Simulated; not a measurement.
# AlPt3N (built on the sites of a database entry of InNi3N): phonons and vibrational spectra

Wanted: phonon frequencies of AlPt3N (built on the sites of a database entry of InNi3N) and what follows from them.

Main program and level: unnamed code; DFT RPBE, scalar-relativistic, plane waves, PAW.

The structure was built from a prototype and need not be the compound's stable phase.

## Step 1: The starting structure

The structure is cubic, space group Pm-3m (No. 221). The conventional cell has a = 3.922 Å, b = 3.922 Å, c = 3.922 Å, α = 90.00°, β = 90.00°, γ = 90.00°. Nearest to Al lie 12 Pt at 2.77 Å. Pt has 2 N at 1.96 Å nearest. Nearest to N lie 6 Pt at 1.96 Å. Farther neighbours and most contacts between anions are not listed.

## Step 2: Rough relaxation

The start is far from rest, so a relaxation with loose tolerances brings it close first.

File input.yaml:

```yaml
crystal:
  lattice:
    - [3.92158, 0.0, 0.0]
    - [0.0, 3.92158, 0.0]
    - [0.0, 0.0, 3.92158]
  atoms:
    - { symbol: Al, position: [0.0, 0.0, 0.0] }
    - { symbol: Pt, position: [0.5, 0.5, 0.0] }
    - { symbol: Pt, position: [0.5, 0.0, 0.5] }
    - { symbol: Pt, position: [0.0, 0.5, 0.5] }
    - { symbol: "N", position: [0.5, 0.5, 0.5] }
kpoints:
  mp_grid: { grid: [6, 6, 6] }
hamiltonian:
  xc: rpbe
scf:
  occupations: { method: gaussian, width: 0.1 }
output:
  forces: true
  stress: true
  eigenvalues: true
relax:
  adjacent_minimum: "off"
  f_tol: 0.05
  max_steps: 80
  cell: { stress_tol: 0.5 }
```

The run is started by

```bash
> dft run input.yaml --threads 8 --pin off --max-ram 14336MiB --backend cpu --events-out ev --progress --plain --runs-dir out
```

Numbers of over 12 decimals in the logs are rounded to 6 here.

Log:

```text
The last accepted step is kept in <dir> (removed where the run ends without a failure and the disk answers)
Engine: dft, aarch64-unknown-linux-gnu
Pseudopotentials: kind: paw
Pseudopotential: Al, paw, valence charge 3, recommended cutoff 420 eV (normal), Al.paw
Pseudopotential: Pt, paw, valence charge 18, recommended cutoff 420 eV (normal), Pt.paw
[...]
F+E_penalty+E_count = -38534.54296068 eV   max|allowed force component| = 1.204e-29 eV/Å   (the final SCF, on the basis selected at the relaxed cell)
  cell:  # Å, volume = 74.6229 Å³
    - [4.210083, 0, 0]
    - [0, 4.210083, 0]
    - [0, 0, 4.210083]
  atoms:
    - { symbol: Al, position: [0, 0, 0] }
    - { symbol: Pt, position: [0.5, 0.5, 0] }
    - { symbol: Pt, position: [0.5, 0, 0.5] }
    - { symbol: Pt, position: [0, 0.5, 0.5] }
    - { symbol: N, position: [0.5, 0.5, 0.5] }
[key lines of the parts left out:]
SCF converged after 7 iterations
Free energy (F): -38534.542961 eV
Fermi energy:    17.175524 eV
P = ⅓ Tr σ = 0.0298 GPa (0.298 kbar)
```

Wall time 3.2 s (8 threads of Arm Neoverse V2, shared host); peak memory 0.45 GiB; 19 s of CPU time.

Relaxation path:

| step | energy less that of the first step (eV) | largest force component (eV/Å) | pressure (GPa) | volume (Å³) |
| --- | --- | --- | --- | --- |
| 1 | 0.0000 | 0.0000 | 65.27 | 60.31 |
| 2 | -2.1235 | 0.0000 | 14.79 | 69.57 |
| 3 | -2.3075 | 0.0000 | 4.07 | 72.84 |
| 4 | -2.3242 | 0.0000 | -0.14 | 74.38 |
| 5* | -2.3672 | 0.0000 | 0.63 | 74.38 |
| 6 | -2.3674 | 0.0000 | 0.03 | 74.62 |
| 7* | -2.3679 | 0.0000 | 0.03 | 74.62 |

Relaxation steps marked * repeat the geometry before them on a plane-wave basis chosen anew for their cell, so energy and pressure can jump there.

The run keeps the 48 symmetry operations that it works with, so distortions that break them were not tested.

| conventional cell, symmetrised | before | after | change |
| --- | --- | --- | --- |
| a (Å) | 3.922 | 4.210 | +7.4 % |
| b (Å) | 3.922 | 4.210 | +7.4 % |
| c (Å) | 3.922 | 4.210 | +7.4 % |
| volume (Å³/atom) | 12.06 | 14.92 | +23.7 % |

The relaxed structure:

```
Al Pt N
1.0
     4.21008    0.00000    0.00000
     0.00000    4.21008    0.00000
     0.00000    0.00000    4.21008
Al Pt N
1 3 1
Direct
  0.00000 0.00000 0.00000
  0.50000 0.50000 0.00000
  0.50000 0.00000 0.50000
  0.00000 0.50000 0.50000
  0.50000 0.50000 0.50000
```

Numbers from this step:

```yaml
pressure: 0.02985 GPa
volume_per_atom: 14.92 Å³
gap_on_the_k_mesh: 0 eV
```

In this step the volume went from 12.06 to 14.92 Å³/atom.

## Step 3: Relaxation

The cell and atoms are relaxed, since residual forces and stress would shift the frequencies.

input.yaml, the sections that differ from step 2:

```yaml
crystal:
  lattice:
    - [4.2100834545, 0.0, 0.0]
    - [0.0, 4.2100834545, 0.0]
    - [0.0, 0.0, 4.2100834545]
  atoms:
    - { symbol: Al, position: [0.0, 0.0, 0.0] }
    - { symbol: Pt, position: [0.5, 0.5, 0.0] }
    - { symbol: Pt, position: [0.5, 0.0, 0.5] }
    - { symbol: Pt, position: [0.0, 0.5, 0.5] }
    - { symbol: "N", position: [0.5, 0.5, 0.5] }
kpoints:
  mp_grid: { grid: [8, 8, 8] }
relax:
  adjacent_minimum: "off"
  f_tol: 0.005
  max_steps: 80
  cell: { stress_tol: 0.05 }
# hamiltonian, scf, output: as in step 2
```

Log:

```text
[...]
Crystal: 5 atoms, lattice volume = 74.623 Å³
Basis set: ecut = 420 eV, 1419 PW (Γ), exchange–correlation on 60×60×60 points (8 copies of the dense FFT grid, shifted against one another)
Bands: 38, of which v1, the nominal top of the filled ones, is band 31 counted from 1 (30 counted from 0)
Symmetry: 48 space group operations
[...]
k-points: 35 of 512
[...]
--- Relaxed structure (3 steps of the walk, 3 accepted, 1 SCFs on fresh bases) ---
[...]
cell:  # Å, volume = 74.5626 Å³
    - [4.208949, 0, 0]
    - [0, 4.208949, 0.0]
    - [0, 0.0, 4.208949]
  atoms:
    - { symbol: Al, position: [0, 0, 0] }
    - { symbol: Pt, position: [0.500000, 0.500000, 0] }
    - { symbol: Pt, position: [0.500000, 0, 0.500000] }
    - { symbol: Pt, position: [0, 0.500000, 0.500000] }
    - { symbol: N, position: [0.500000, 0.500000, 0.500000] }
[key lines of the parts left out:]
SCF converged after 8 iterations
Free energy (F): -38534.567127 eV
Fermi energy:    17.138350 eV
P = ⅓ Tr σ = -0.0011 GPa (-0.011 kbar)
```

Run time: 2.8 s. Hardware: 8 threads; peak memory 0.5 GiB; 18 s of CPU time.

Little changed from the start: no atom moved by 0.005 Å and no cell edge by 0.1 %.

This step gave:

```yaml
pressure: -0.001132 GPa
volume_per_atom: 14.91 Å³
```

In this step the volume went from 14.92 to 14.91 Å³/atom.

## Step 4: Relaxing to small forces for the phonons

Phonons need a cell at rest on their own settings, so the relaxation is repeated with tight tolerances on forces and stress on the k mesh and occupations of the first response run.

File input.yaml:

```yaml
crystal:
  lattice:
    - [4.2089485517, 0.0, 0.0]
    - [0.0, 4.2089485517, 0.0]
    - [0.0, 0.0, 4.2089485517]
  atoms:
    - { symbol: Al, position: [0.0, 0.0, 0.0] }
    - { symbol: Pt, position: [0.5, 0.5, 0.0] }
    - { symbol: Pt, position: [0.5, 0.0, 0.5] }
    - { symbol: Pt, position: [0.0, 0.5, 0.5] }
    - { symbol: "N", position: [0.5, 0.5, 0.5] }
kpoints:
  mp_grid: { grid: [8, 8, 8] }
hamiltonian:
  xc: rpbe
scf:
  occupations: { method: methfessel_paxton, width: 0.2 }
output:
  forces: true
  stress: true
  eigenvalues: true
  write_density: true
  write_potential: true
  elf: true
  volumetric_format: npy
relax:
  adjacent_minimum: "off"
  f_tol: 0.001
  max_steps: 60
  cell: { stress_tol: 0.01 }
```

Log:

```text
[...]
Crystal: 5 atoms, lattice volume = 74.563 Å³
Basis set: ecut = 420 eV, 1419 PW (Γ), exchange–correlation on 60×60×60 points (8 copies of the dense FFT grid, shifted against one another)
Bands: 38, of which v1, the nominal top of the filled ones, is band 31 counted from 1 (30 counted from 0)
Symmetry: 48 space group operations
[...]
k-points: 35 of 512
[...]
--- Relaxed structure (3 steps of the walk, 3 accepted, 1 SCFs on fresh bases) ---
[...]
cell:  # Å, volume = 74.5464 Å³
    - [4.208644, 0, 0.0]
    - [0, 4.208644, 0]
    - [0.0, 0, 4.208644]
  atoms:
    - { symbol: Al, position: [0, 0, 0] }
    - { symbol: Pt, position: [0.5, 0.5, 0] }
    - { symbol: Pt, position: [0.5, 0, 0.5] }
    - { symbol: Pt, position: [0, 0.5, 0.5] }
    - { symbol: N, position: [0.5, 0.5, 0.5] }
[key lines of the parts left out:]
SCF converged after 7 iterations
Free energy (F): -38534.560793 eV
Fermi energy:    17.156097 eV
P = ⅓ Tr σ = -0.0003 GPa (-0.003 kbar)
```

The job ended after 2.8 s (8 threads; peak memory 0.5 GiB).

Little changed from the start: no atom moved by 0.005 Å and no cell edge by 0.1 %.

Numbers from this step:

```yaml
pressure: -2.85e-4 GPa
```

Valence density in the ac plane at fractional y = 0.500, with atoms of Pt and N within 0.2 Å of it. It is the smooth field of the valence electrons, not physical close to the nuclei.

Ten even steps from '0' (0 e/Å³) to '9' (11 e/Å³), each cell a mean:
```
00001478630000
00000244310000
00000011100000
00000000000000
32100001000013
76200122100136
97300122210148
86200122200147
53100011100024
11000000000001
00000000000000
00000123210000
00001367620000
00001589730000
```
Columns run along a (4.2 Å), rows up along c (4.2 Å). Atoms in or near the plane, at fractional coordinates: Pt at (0.50, 0.00), Pt at (0.00, 0.50), N at (0.50, 0.50).

ELF in the ac plane at fractional y = 0.500, with atoms of Pt and N within 0.2 Å of it. It is the smooth field of the valence electrons, not physical close to the nuclei.

Ten even steps from '_' (0.12) to '@' (0.76), each cell a mean:
```
____..::==##%%%%%%**--::..__
......::--**######++--......
::::......::::::::::......::
----::____::--==--..__..----
****==..::**@@@@%%++..::++**
%%%%++..++@@%%**%%%%--::##%%
%%%%++::**@@--__**@@==::##%%
%%%%++..++@@**--%%@@--::##%%
####==..--%%@@@@@@**::::**##
++==::....--++**++::__..--==
::::..__......::....__..::::
........::==++++++==::......
____..::==##%%%%%%**--::..__
____..::++##%%%%%%**--::..__
```
Columns run along a (4.2 Å), rows up along c (4.2 Å). Atoms in or near the plane, at fractional coordinates: Pt at (0.50, 0.00), Pt at (0.00, 0.50), N at (0.50, 0.50).

Electrostatic potential energy in the ac plane at fractional y = 0.500, with atoms of Pt and N within 0.2 Å of it. With pseudopotentials it is smooth inside the atoms' cores, unlike the true potential.

Ten even steps from '_' (-67 eV) to '@' (20 eV), each cell a mean:
```
@@@@@@@@##--____..==%%@@@@@@
@@@@@@@@%%++::::--**%%@@@@@@
@@@@@@@@@@%%****##%%@@@@@@@@
##%%@@@@@@@@%%%%%%@@@@@@%%%%
--++##@@@@@@%%##%%@@@@%%**==
__..==%%@@##==--++%%%%##--..
____--##%%++::..--##%%**::__
__..==##%%**--::==%%%%**::__
::--**%%@@%%**++##@@@@%%++--
**##%%@@@@@@%%%%@@@@@@@@%%##
@@@@@@@@@@%%####%%@@@@@@@@@@
@@@@@@@@%%**==--==##@@@@@@@@
@@@@@@@@##--..__..++%%@@@@@@
@@@@@@@@**::______--##@@@@@@
```
Columns run along a (4.2 Å; values clipped at the 3rd and 97th percentile), rows up along c (4.2 Å). Atoms in or near the plane, at fractional coordinates: Pt at (0.50, 0.00), Pt at (0.00, 0.50), N at (0.50, 0.50).

The forces vanish by symmetry and the pressure is 0.000 GPa, within the tolerances set. The cell now holds 14.91 Å³/atom.

## Step 5: Zone-centre response

The zone centre comes first: it holds the modes that light can see, as far as symmetry allows. No field response is asked, since the mesh shows no gap.

input.yaml, the sections that differ from step 4:

```yaml
crystal:
  lattice:
    - [4.2086436197, 0.0, 0.0]
    - [0.0, 4.2086436197, 0.0]
    - [0.0, 0.0, 4.2086436197]
  atoms:
    - { symbol: Al, position: [0.0, 0.0, 0.0] }
    - { symbol: Pt, position: [0.5, 0.5, 0.0] }
    - { symbol: Pt, position: [0.5, 0.0, 0.5] }
    - { symbol: Pt, position: [0.0, 0.5, 0.5] }
    - { symbol: "N", position: [0.5, 0.5, 0.5] }
output:
  eigenvalues: true
phonons:
  method: dfpt
# kpoints, hamiltonian, scf: as in step 4
# relax: removed
```

Log:

```text
zone centre: on kpoints.mp_grid the ground state, and the responses unless they are solved on pairs of k-points, stand on 125 of the mesh's 512 k-points, reduced under 8 symmetry operations, with k and −k counted as one. Each operation leaves every solved displacement unchanged or reverses it
[...]
Crystal: 5 atoms, lattice volume = 74.546 Å³
Basis set: ecut = 420 eV, 1419 PW (Γ), exchange–correlation on 60×60×60 points (8 copies of the dense FFT grid, shifted against one another)
Bands: 38, of which v1, the nominal top of the filled ones, is band 31 counted from 1 (30 counted from 0)
Symmetry: 48 space group operations
k-points: 125 of 512 (irreducible under 8 space group operations)
[...]
SCF iter   1: F=—  HF=-38534.590359 eV  |F-HF|=—  |Δ(HF+E_count)|=         —  Δρ=1.18e-2  dr2=1.34e-1  ethr=1.77e-3  ⟨swp⟩=5.3  Hψ=16753  notcnv=0
[...]
SCF iter  10: F=-38534.560793 eV  HF=-38534.560793 eV  |F-HF|=2.91e-11  |Δ(HF+E_count)|=  2.18e-11  S|Δr|=    0.00e0  Δρ=2.99e-8  dr2=6.78e-13  ethr=1.00e-12  ⟨swp⟩=8.9  Hψ=19978  notcnv=0
SCF 1 converged in 10 iterations: F = -38534.560793 eV  dr2 = 6.78e-13
[...]
DFPT response loops at Γ: preconditioner auto → Kerker (q_TF=auto, 2.646 Å⁻¹) (partly filled bands, converged f_vac=0.000); β = 1.00, the filter's whole step (`scf.mixing.beta` (0.50) is not read by the response loops under this deck's `scf.mixing.preconditioner`; to damp them name `kerker` or `kerker_dos`, under which they read `scf.mixing.beta`, and type it under 1.00, their step now; both keys bind the ground state too); Broyden in place of MSR1
SCF converged after 10 iterations
[...]
Free energy (F): -38534.560793 eV
[...]
Internal energy: -38534.564823 eV  (E = F + TS)
E sigma→0 (E₀):  -38534.561801 eV
Entropy (-TS):   0.004029 eV (0.806 meV/atom)
Fermi energy:    17.156097 eV
[...]
--- Band table (eV; the first three rows and the last of 125) ---
  k-point 0: bands = [... 27 lower, 16.3705, 16.4006, 16.4006, 16.4006, 17.9790, 17.9790, 17.9790, 18.4345, ... 3 higher]
  k-point 1: bands = [... 27 lower, 16.2471, 16.3249, 16.3249, 16.4009, 17.6208, 18.2945, 18.2945, 18.5615, ... 3 higher]
  k-point 2: bands = [... 27 lower, 15.8916, 16.1711, 16.1711, 16.4016, 17.5610, 18.5789, 19.0912, 19.0912, ... 3 higher]
  k-point 124: bands = [... 27 lower, 15.0251, 16.2060, 16.2060, 16.2060, 17.9177, 17.9177, 17.9177, 18.4578, ... 3 higher]
--- Phonons (Γ-DFPT): 4 representative perturbations + reference, on 125 of 512 k-points (Σ response iterations 14) ---
  k mesh reduced under 8 symmetry operations, with k and −k counted as one. Each operation leaves every solved displacement unchanged or reverses it
  ASR residual: 5.925e-5 → 0.000e0 eV/Å²; symmetrization residual: 4.264e-6 eV/Å²
  ASR residual per site (eV/Å²): 3.44e-5 2.50e-5 2.50e-5 2.50e-5 5.93e-5
  Γ frequencies (cm⁻¹): -139.68 -139.68 -139.68 -96.30 -96.30 -96.30 0.00 0.00 0.00 61.61 61.61 61.61 271.18 271.18 271.18
  non-analytic LO–TO correction: not included (Born effective charges unavailable; polar crystals: no LO–TO splitting at Γ)
```

Wall time 21 s (8 threads); peak memory 1.3 GiB.

This step gave:

```yaml
sum_rule_residual_before_enforcement: 5.93e-5 eV/Å²
point_group: m-3m
highest_optical_mode_at_the_zone_centre_no_lo_to_term: 271.2 cm⁻¹
lowest_optical_zone_centre_mode: -139.7 cm⁻¹
```

Patterns of degenerate modes are one choice out of their space. Modes at Γ, with each element's share of the kinetic energy (negative means imaginary):

| mode | frequency (cm⁻¹) | symmetry | Al % | Pt % | N % |
| --- | --- | --- | --- | --- | --- |
| 1 | -139.7 | T1u | 39 | 35 | 26 |
| 2 | -139.7 | T1u | 39 | 35 | 26 |
| 3 | -139.7 | T1u | 39 | 35 | 26 |
| 4 | -96.3 | T2u | 0 | 100 | 0 |
| 5 | -96.3 | T2u | 0 | 100 | 0 |
| 6 | -96.3 | T2u | 0 | 100 | 0 |
| 7 | 0.0 | acoustic | 4 | 93 | 2 |
| 8 | 0.0 | acoustic | 4 | 93 | 2 |
| 9 | 0.0 | acoustic | 4 | 93 | 2 |
| 10 | 61.6 | T1u | 54 | 37 | 9 |
| 11 | 61.6 | T1u | 54 | 37 | 9 |
| 12 | 61.6 | T1u | 54 | 37 | 9 |
| 13 | 271.2 | T1u | 2 | 35 | 63 |
| 14 | 271.2 | T1u | 2 | 35 | 63 |
| 15 | 271.2 | T1u | 2 | 35 | 63 |

Displacements in mode 2 (-139.7 cm⁻¹), the largest set to 1:
```
Al1 -0.28  0.42  0.89
Pt2  0.06 -0.09  0.17
Pt3  0.06  0.08 -0.18
Pt4 -0.05 -0.09 -0.18
N5  -0.31  0.47  1.00
```

Displacements in mode 6 (-96.3 cm⁻¹), the largest set to 1:
```
Al1  0.00  0.00  0.00
Pt2 -1.00 -0.01  0.00
Pt3  1.00  0.00  0.01
Pt4  0.00  0.01 -0.01
N5   0.00  0.00  0.00
```

Before it was imposed, the acoustic sum rule was missed by 5.9e-5 eV/Å². Small misses are needed for a sound result but don't prove that mesh and cutoff are converged. The lowest optical mode is imaginary, 139.7i cm⁻¹, so the energy falls along it.

(Continued in part 2 of 2.)

[Logs are printed without paths, hosts, clocks, repeated set-up lines and the standing remarks that a program may print on its own settings, such as how far it seeks lower states.]

[Hosts, paths, dates, database ids (printed as entryN), source tags and the programs' standing remarks are cut or masked in the printed files.]
